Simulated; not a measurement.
# Sb on Ag(100), ontop start, 2x2 cell: work function, bands and core levels, part 2 of 4

What would XPS and UPS show for Sb on Ag(100), ontop start, 2x2 cell? Spin–orbit coupling is left out of the bands throughout.

DFT, PBE, plane-wave PAW, scalar-relativistic; PAW set soft_1 (the session's first sound run).

So far, work function, upper face (eV): step 2 (the clean face) 4.20.

## 3. Relaxing the atoms

System of this step: Ag20Sb. The cell holds 21 atoms: 1 Sb and 20 Ag. Its edges and angles: a = 5.869 Å, b = 5.869 Å, c = 25.850 Å, α = 90.0°, β = 90.0°, γ = 90.0°. It derives from Ag. How the cell was made: adsorbate; added: Sb; site: ontop; coverage 0.25 monolayer; cell: 2x2; on one face. Regions: ad, 1 atom (1 Sb); L1, 4 atoms (4 Ag); L2, 4 atoms (4 Ag); L3, 4 atoms (4 Ag); rest, 8 atoms (8 Ag). Vacuum lies along c.

Levels and vacuum steps follow bond lengths, so the atoms are relaxed first. 12 atoms are held to stand for the bulk. A dipole correction cancels the field between unlike faces.

Input file input.yaml:

```yaml
crystal:
  lattice:
    - [5.8689862838, 0.0, 0.0]
    - [0.0, 5.8689862838, 0.0]
    - [0.0, 0.0, 25.85]
  atoms:
    - { symbol: Sb, position: [0.000566427, 0.0, 0.709864603] }
    - { symbol: Ag, position: [0.0, 0.0, 0.611218569] }
    - { symbol: Ag, position: [0.5, 0.0, 0.611218569] }
    - { symbol: Ag, position: [0.0, 0.5, 0.611218569] }
    - { symbol: Ag, position: [0.5, 0.5, 0.611218569] }
    - { symbol: Ag, position: [0.25, 0.25, 0.530947776] }
    - { symbol: Ag, position: [0.75, 0.25, 0.530947776] }
    - { symbol: Ag, position: [0.25, 0.75, 0.530947776] }
    - { symbol: Ag, position: [0.75, 0.75, 0.530947776] }
    - { symbol: Ag, position: [0.0, 0.0, 0.450676983] }
    - { symbol: Ag, position: [0.5, 0.0, 0.450676983] }
    - { symbol: Ag, position: [0.0, 0.5, 0.450676983] }
    - { symbol: Ag, position: [0.5, 0.5, 0.450676983] }
    - { symbol: Ag, position: [0.25, 0.25, 0.37040619] }
    - { symbol: Ag, position: [0.75, 0.25, 0.37040619] }
    - { symbol: Ag, position: [0.25, 0.75, 0.37040619] }
    - { symbol: Ag, position: [0.75, 0.75, 0.37040619] }
    - { symbol: Ag, position: [0.0, 0.0, 0.290135397] }
    - { symbol: Ag, position: [0.5, 0.0, 0.290135397] }
    - { symbol: Ag, position: [0.0, 0.5, 0.290135397] }
    - { symbol: Ag, position: [0.5, 0.5, 0.290135397] }
kpoints:
  mp_grid: { grid: [6, 6, 1] }
scf:
  occupations: { method: fermi_dirac, width: 0.05 }
  n_extra_bands: 16
hamiltonian:
  xc: pbe
  pseudopotentials: { kind: paw, paw: { folder: soft_1 } }
output:
  forces: true
  write_potential: true
  volumetric_format: []
efield:
  axis: 3
  dipole_correction: true
relax:
  f_tol: 0.03
  max_steps: 45
  constraints: [{ sites: [9, 10, 11, 12, 13, 14, 15, 16, 17, 18, 19, 20] }]
```

Started as:

```bash
$ dft run input.yaml --threads 8 --pin off --max-ram 40960MiB --backend cuda --events-out ev --progress --plain --runs-dir out
```

Numbers of over 12 decimals in the logs are rounded to 6 here.

Log:

```text
[...]
Crystal: 21 atoms, lattice volume = 890.403 Å³
Basis set: ecut = 420 eV, 17339 PW (Γ), exchange–correlation on 80×80×360 points (8 copies of the dense FFT grid, shifted against one another)
Bands: 214, of which v1, the nominal top of the filled ones, is band 198 counted from 1 (197 counted from 0)
Symmetry: 2 space group operations
[...]
k-points: 16 of 36 (time reversal used)
[...]
SCF iter   1: F=—  HF=-158296.389661 eV  |F-HF|=—  |Δ(HF+E_count)|=         —  Δρ=4.02e-2  dr2=1.98e1  ethr=3.10e-3  p=0.000 e·Å  D=3.64e-6 V/Å  ΔV_dip=-0.00 eV  dr2_dipole=3.04e0  V_vac-E_F(+/−)=4.73/4.73 eV  ⟨swp⟩=6.2  Hψ=13174  notcnv=0  defer=17
[...]
SCF iter   2: F=—  HF=-158299.912295 eV  |F-HF|=—  |Δ(HF+E_count)|=    3.52e0  Δρ=5.79e-2  dr2=2.65e1  ethr=3.10e-3  p=-0.135 e·Å  D=-2.74e-2 V/Å  ΔV_dip=0.71 eV  dr2_dipole=1.55e0  V_vac-E_F(+/−)=4.79/4.08 eV  ⟨swp⟩=3.2  Hψ=8984  notcnv=0  defer=83
[...]
SCF iter   8: F=-158292.062002 eV  HF=-158292.062005 eV  |F-HF|=3.06e-6  |Δ(HF+E_count)|=   1.12e-6  Δρ=2.33e-5  dr2=9.21e-6  ethr=5.70e-9  p=-0.082 e·Å  D=-1.67e-2 V/Å  ΔV_dip=0.43 eV  dr2_dipole=1.27e-7  V_vac-E_F(+/−)=4.69/4.26 eV  ⟨swp⟩=12.2  Hψ=35330  notcnv=0
SCF 1 converged in 8 iterations: F = -158292.062002 eV  dr2 = 9.21e-6
[...]
relax step   1: F+E_penalty+E_count = -158292.06200179 eV  Δ(F+E_penalty+E_count) = +0.000e0 eV  max|allowed force component| = 4.974e-1 eV/Å  Δτ_max = 0.0000 Å  (8 SCF iters, dr2 threshold 2.25e-5 eV, accepted)
[...]
SCF 2 converged in 5 iterations: F = -158292.232662 eV  dr2 = 1.04e-5
[...]
SCF 3 converged in 7 iterations: F = -158292.327740 eV  dr2 = 6.69e-7
[...]
SCF 4 converged in 5 iterations: F = -158292.338657 eV  dr2 = 2.75e-6
[...]
SCF 5 converged in 8 iterations: F = -158292.370417 eV  dr2 = 1.37e-8
[...]
SCF 6 converged in 6 iterations: F = -158292.446863 eV  dr2 = 8.97e-7
[...]
SCF 7 converged in 5 iterations: F = -158292.566267 eV  dr2 = 9.67e-6
[...]
SCF 8 converged in 5 iterations: F = -158292.672709 eV  dr2 = 8.20e-6
[...]
SCF 9 converged in 5 iterations: F = -158292.769194 eV  dr2 = 7.89e-6
[...]
SCF 10 converged in 5 iterations: F = -158292.828329 eV  dr2 = 4.71e-6
[...]
SCF 11 converged in 6 iterations: F = -158292.857711 eV  dr2 = 1.91e-6
[...]
SCF 12 converged in 7 iterations: F = -158292.859974 eV  dr2 = 1.51e-8
[...]
SCF converged after 7 iterations
[...]
--- Relaxed structure (12 steps of the walk, 12 accepted, 0 SCFs on fresh bases) ---
  F+E_penalty+E_count = -158292.85997350 eV   max|allowed force component| = 1.231e-2 eV/Å
  atoms:
    - { symbol: Sb, position: [0.250903, 0.0, 0.688311] }
    - { symbol: Ag, position: [-0.014941, 0.0, 0.606830] }
    - { symbol: Ag, position: [0.514483, 0.0, 0.606559] }
    - { symbol: Ag, position: [0.00277569, 0.5, 0.614799] }
    - { symbol: Ag, position: [0.496680, 0.5, 0.614767] }
    - { symbol: Ag, position: [0.249978, 0.253713, 0.530751] }
    - { symbol: Ag, position: [0.750326, 0.256371, 0.530273] }
    - { symbol: Ag, position: [0.249978, 0.746287, 0.530751] }
    - { symbol: Ag, position: [0.750326, 0.743629, 0.530273] }
    - { symbol: Ag, position: [0.0, 0.0, 0.450677] }
    - { symbol: Ag, position: [0.5, 0.0, 0.450677] }
    - { symbol: Ag, position: [0.0, 0.5, 0.450677] }
    - { symbol: Ag, position: [0.5, 0.5, 0.450677] }
    - { symbol: Ag, position: [0.25, 0.25, 0.370406] }
    - { symbol: Ag, position: [0.750000, 0.25, 0.370406] }
    - { symbol: Ag, position: [0.25, 0.750000, 0.370406] }
    - { symbol: Ag, position: [0.750000, 0.750000, 0.370406] }
    - { symbol: Ag, position: [0.0, 0.0, 0.290135] }
    - { symbol: Ag, position: [0.5, 0.0, 0.290135] }
    - { symbol: Ag, position: [0.0, 0.5, 0.290135] }
    - { symbol: Ag, position: [0.5, 0.5, 0.290135] }
```

It took 15 s on 1 × NVIDIA GB200 with 8 threads of Arm Neoverse V2, shared host; peak memory 1.7 GiB.

Relaxation path:

| step | energy less that of the first step (eV) | largest force component (eV/Å) |
| --- | --- | --- |
| 1 | 0.0000 | 0.4974 |
| 2 | -0.1707 | 0.2532 |
| 3 | -0.2657 | 0.1658 |
| 4 | -0.2767 | 0.0511 |
| 5 | -0.3084 | 0.2575 |
| 6 | -0.3849 | 0.4155 |
| 7 | -0.5043 | 0.4009 |
| 8 | -0.6107 | 0.2791 |
| 9 | -0.7072 | 0.3037 |
| 10 | -0.7663 | 0.1350 |
| 11 | -0.7957 | 0.0365 |
| 12 | -0.7980 | 0.0123 |

The run keeps the 2 symmetry operations that it works with, so distortions that break them were not tested.

The atoms that moved most (Å):

| atom | dx | dy | dz | length |
| --- | --- | --- | --- | --- |
| Sb1 | 1.469 | 0.000 | -0.557 | 1.571 |
| Ag3 | 0.085 | 0.000 | -0.120 | 0.147 |
| Ag2 | -0.088 | 0.000 | -0.113 | 0.143 |
| Ag4 | 0.016 | 0.000 | 0.093 | 0.094 |
| Ag5 | -0.019 | 0.000 | 0.092 | 0.094 |
| Ag7 | 0.002 | 0.037 | -0.017 | 0.041 |
| Ag9 | 0.002 | -0.037 | -0.017 | 0.041 |
| Ag8 | 0.000 | -0.022 | -0.005 | 0.022 |

The relaxed structure:

```cif
data_structure
_symmetry_space_group_name_H-M 'P 1'
_symmetry_Int_Tables_number 1
_cell_length_a 5.8690
_cell_length_b 5.8690
_cell_length_c 25.8500
_cell_angle_alpha 90.000
_cell_angle_beta 90.000
_cell_angle_gamma 90.000
_cell_volume 890.40
loop_
_atom_site_label
_atom_site_type_symbol
_atom_site_fract_x
_atom_site_fract_y
_atom_site_fract_z
_atom_site_occupancy
Sb1 Sb 0.25090 0.00000 0.68831 1
Ag2 Ag 0.98506 0.00000 0.60683 1
Ag3 Ag 0.51448 0.00000 0.60656 1
Ag4 Ag 0.00278 0.50000 0.61480 1
Ag5 Ag 0.49668 0.50000 0.61477 1
Ag6 Ag 0.24998 0.25371 0.53075 1
Ag7 Ag 0.75033 0.25637 0.53027 1
Ag8 Ag 0.24998 0.74629 0.53075 1
Ag9 Ag 0.75033 0.74363 0.53027 1
Ag10 Ag 0.00000 0.00000 0.45068 1
Ag11 Ag 0.50000 0.00000 0.45068 1
Ag12 Ag 0.00000 0.50000 0.45068 1
Ag13 Ag 0.50000 0.50000 0.45068 1
Ag14 Ag 0.25000 0.25000 0.37041 1
Ag15 Ag 0.75000 0.25000 0.37041 1
Ag16 Ag 0.25000 0.75000 0.37041 1
Ag17 Ag 0.75000 0.75000 0.37041 1
Ag18 Ag 0.00000 0.00000 0.29014 1
Ag19 Ag 0.50000 0.00000 0.29014 1
Ag20 Ag 0.00000 0.50000 0.29014 1
Ag21 Ag 0.50000 0.50000 0.29014 1
```

Numbers from this step:

```
free energy               : -158292.8600 eV
energy at zero smearing   : -158292.8322 eV
smearing term TS          : 0.05550 eV
Fermi energy              : 4.304 eV
symmetry operations       : 2
work function, upper face : 4.682 eV
work function, lower face : 4.246 eV
```

The relaxation ends 38 meV an atom lower, with a largest force component of 0.012 eV/Å on the free atoms. Between step 2 and this run (21 atoms) the value for the work function, upper face moves from 4.20 eV to 4.68 eV (+11 %).

## 4. Bands by layer

The main run: bands along the zone's path, each state's share in the top and middle regions, the DOS and the planar potential. The cell holds 4 small cells, so the bands are unfolded.

Input file input.yaml:

```yaml
crystal:
  lattice:
    - [5.8689862838, 0.0, 0.0]
    - [0.0, 5.8689862838, 0.0]
    - [0.0, 0.0, 25.85]
  atoms:
    - { symbol: Sb, position: [0.2509028134, 0.0, 0.6883109222] }
    - { symbol: Ag, position: [-0.0149409109, 0.0, 0.6068297681] }
    - { symbol: Ag, position: [0.5144827575, 0.0, 0.6065592266] }
    - { symbol: Ag, position: [0.0027756862, 0.5, 0.6147991539] }
    - { symbol: Ag, position: [0.4966800833, 0.5, 0.61476658] }
    - { symbol: Ag, position: [0.2499776839, 0.2537126789, 0.5307514214] }
    - { symbol: Ag, position: [0.7503261653, 0.2563708152, 0.5302732825] }
    - { symbol: Ag, position: [0.2499776839, 0.7462873211, 0.5307514214] }
    - { symbol: Ag, position: [0.7503261653, 0.7436291848, 0.5302732825] }
    - { symbol: Ag, position: [0.0, 0.0, 0.450676983] }
    - { symbol: Ag, position: [0.5, 0.0, 0.450676983] }
    - { symbol: Ag, position: [0.0, 0.5, 0.450676983] }
    - { symbol: Ag, position: [0.5, 0.5, 0.450676983] }
    - { symbol: Ag, position: [0.25, 0.25, 0.37040619] }
    - { symbol: Ag, position: [0.75, 0.25, 0.37040619] }
    - { symbol: Ag, position: [0.25, 0.75, 0.37040619] }
    - { symbol: Ag, position: [0.75, 0.75, 0.37040619] }
    - { symbol: Ag, position: [0.0, 0.0, 0.290135397] }
    - { symbol: Ag, position: [0.5, 0.0, 0.290135397] }
    - { symbol: Ag, position: [0.0, 0.5, 0.290135397] }
    - { symbol: Ag, position: [0.5, 0.5, 0.290135397] }
kpoints:
  mp_grid: { grid: [6, 6, 1] }
scf:
  occupations: { method: fermi_dirac, width: 0.05 }
  n_extra_bands: 25
hamiltonian:
  xc: pbe
  pseudopotentials: { kind: paw, paw: { folder: soft_1 } }
output:
  forces: true
  write_potential: true
  volumetric_format: []
  dos:
    projected:
      site_lists:
        adsorbate: [0]
        layer_1: [1, 2, 3, 4]
        layer_2: [5, 6, 7, 8]
        layer_3: [9, 10, 11, 12]
        other_layers: [13, 14, 15, 16, 17, 18, 19, 20]
    de: 0.05
    e_range: [-30, 12]
    method: { smearing: { sigma: 0.15, scheme: gaussian } }
  eigenstates:
    kpoints:
      - [0.0, 0.0, 0.0]
      - [-0.07142857, -0.07142857, 0.0]
      - [-0.14285714, -0.14285714, 0.0]
      - [-0.21428571, -0.21428571, 0.0]
      - [-0.28571429, -0.28571429, 0.0]
      - [-0.35714286, -0.35714286, 0.0]
      # [... 24 more points ...]
      - [0.0, -0.2, 0.0]
      - [0.0, -0.1, 0.0]
    e_range: [-8.0, 4.0]
    unfold:
      supercell_matrix: [[2, 0, 0], [0, 2, 0], [0, 0, 1]]
      layers:
        axis: 3
        edges: [0.135397, 0.428916, 0.429016, 0.572657, 0.572757, 0.843048]
efield:
  axis: 3
  dipole_correction: true
```

Log:

```text
[...]
Crystal: 21 atoms, lattice volume = 890.403 Å³
Basis set: ecut = 420 eV, 17339 PW (Γ), exchange–correlation on 80×80×360 points (8 copies of the dense FFT grid, shifted against one another)
Bands: 223, of which v1, the nominal top of the filled ones, is band 198 counted from 1 (197 counted from 0)
Symmetry: 2 space group operations
[...]
k-points: 16 of 36 (time reversal used)
[...]
SCF iter   1: F=—  HF=-158297.252904 eV  |F-HF|=—  |Δ(HF+E_count)|=         —  Δρ=4.03e-2  dr2=1.91e1  ethr=3.10e-3  p=0.000 e·Å  D=2.41e-6 V/Å  ΔV_dip=-0.00 eV  dr2_dipole=2.13e0  V_vac-E_F(+/−)=4.72/4.72 eV  ⟨swp⟩=6.2  Hψ=13792  notcnv=0  defer=71
[...]
SCF iter   6: F=—  HF=-158292.863342 eV  |F-HF|=—  |Δ(HF+E_count)|=   6.49e-3  Δρ=1.72e-4  dr2=2.72e-4  ethr=6.55e-7  p=-0.086 e·Å  D=-1.76e-2 V/Å  ΔV_dip=0.45 eV  dr2_dipole=6.96e-5  V_vac-E_F(+/−)=4.70/4.25 eV  ⟨swp⟩=2.2  Hψ=5735  notcnv=0  defer=230
[...]
SCF iter   9: F=—  HF=-158292.859974 eV  |F-HF|=—  |Δ(HF+E_count)|=   2.22e-6  Δρ=9.75e-6  dr2=1.23e-6  ethr=1.02e-9  p=-0.083 e·Å  D=-1.69e-2 V/Å  ΔV_dip=0.44 eV  dr2_dipole=3.05e-9  V_vac-E_F(+/−)=4.68/4.25 eV  ⟨swp⟩=2.1  Hψ=5239  notcnv=0  defer=230
[...]
SCF 1 converged in 11 iterations: F = -158292.859974 eV  dr2 = 1.42e-8
[...]
SCF converged after 11 iterations
[...]
```

Run time: 8.7 s. Hardware: 1 × NVIDIA GB200 with 8 threads; peak memory 4.4 GiB; 36 s of CPU time.

This step gave:

```yaml
fermi_energy: 4.309 eV
share_of_occupied_states_in_no_projected_shell: 0.0095 of the occupied states in the window
dos_at_the_fermi_level: 6.699 states/eV/cell
work_function_upper_face: 4.683 eV
```

A(k,E), total over k along the path and E. Zero: Fermi level.

Ten even steps from '_' (0.1 eV⁻¹) to '@' (11.3 eV⁻¹), each cell a mean:
```
____....__________________________________..............____..__::____
......____________________________________________________..__..__....
....________________________________________..____________..::__......
____________________________________________..__________....__::..____
____..________________________________________..______......::________
______________________________________________......::::::::__________
______..______________________________________..::------..____________
______________________________________________..==--::..______________
________..____..______..____________________....______________________
____________..__..______..........________..__..______________________
__________..__..__....________________....__::________________________
**++==::....::..::..::::::::::::::::::::..--..............::::--==++**
%%%%@@@@%%++========++**%%%%%%%%%%****++**##**######********##%%@@%%%%
++++++**%%@@@@%%%%####%%%%%%%%%%%%%%%%####**++++++**********%%##++++++
::::----==++**%%@@@@%%##****++******%%@@@@%%##********##%%##++----::::
--------==++****######****++++++**##%%%%%%%%@@@@@@@@@@%%**==----------
----====****%%@@@@##**++==------====================++******++====----
************========++++========++++++======----------==++**##********
++====--....____......::--======----::::::::::::::::::........--====++
____________________....__......__....________________________________
________________________..........____________________________________
______________________________________________________________________
```
Columns: k along the path (Å⁻¹) from 0 to 3.66; rows upwards: E (eV) from -7.7 to 3.07.

A(k,E), top over k along the path and E. Zero: Fermi level.

Ten even steps from '_' (0.03 eV⁻¹) to '@' (2.38 eV⁻¹), each cell a mean:
```
__..__..____________________________________________________....::____
..__..________________..__________..______________________....::____..
......__..______________..........__________..__________....::__......
....__....________________......__..______......______......__........
__________..__________________________________..____..........________
____......____________..__....____..__________............::..________
....__....__......________..__....________....::--======--::..........
......____....____..________..________....____::++==--::::......__....
________....__..____....__________......____::::______________________
____________..__..______............______......______________________
__________......__....______..________....__::________________________
++++==::....::..::....::::::::::::::::::..::................::--==++++
++**####**++======++**##%%@@@@@@%%##**++************++++++++**##**++++
******##%%@@@@%%@@%%%%%%%%%%%%%%%%%%@@@@@@%%##############%%%%********
======++++##@@@@@@@@##**++++++++++**%%@@%%############%%%%##++++======
========++**########****++======++********####%%%%%%%%%%##++++========
----==++****++********++++========++====================++++++++==----
++++++==----::::::--====++++++++++++====--------------------====++++++
::::....____________....::::::::::....................________....::::
______________________________________________________________________
______________________________________________________________________
______________________________________________________________________
```
Columns: k along the path (Å⁻¹) from 0 to 3.66; rows upwards: E (eV) from -7.7 to 3.07.

(Part 2 of 4 ends here.)

[Logs are printed without paths, hosts, clocks, repeated set-up lines and the standing remarks that a program may print on its own settings, such as how far it seeks lower states.]

[Hosts, paths, dates, database ids (printed as entryN), source tags and the programs' standing remarks are cut or masked in the printed files.]

[Maps of the electrostatic potential energy from the program leave out the sawtooth potential of an applied field or a dipole correction, so their vacuum need not be flat; work functions include it.]
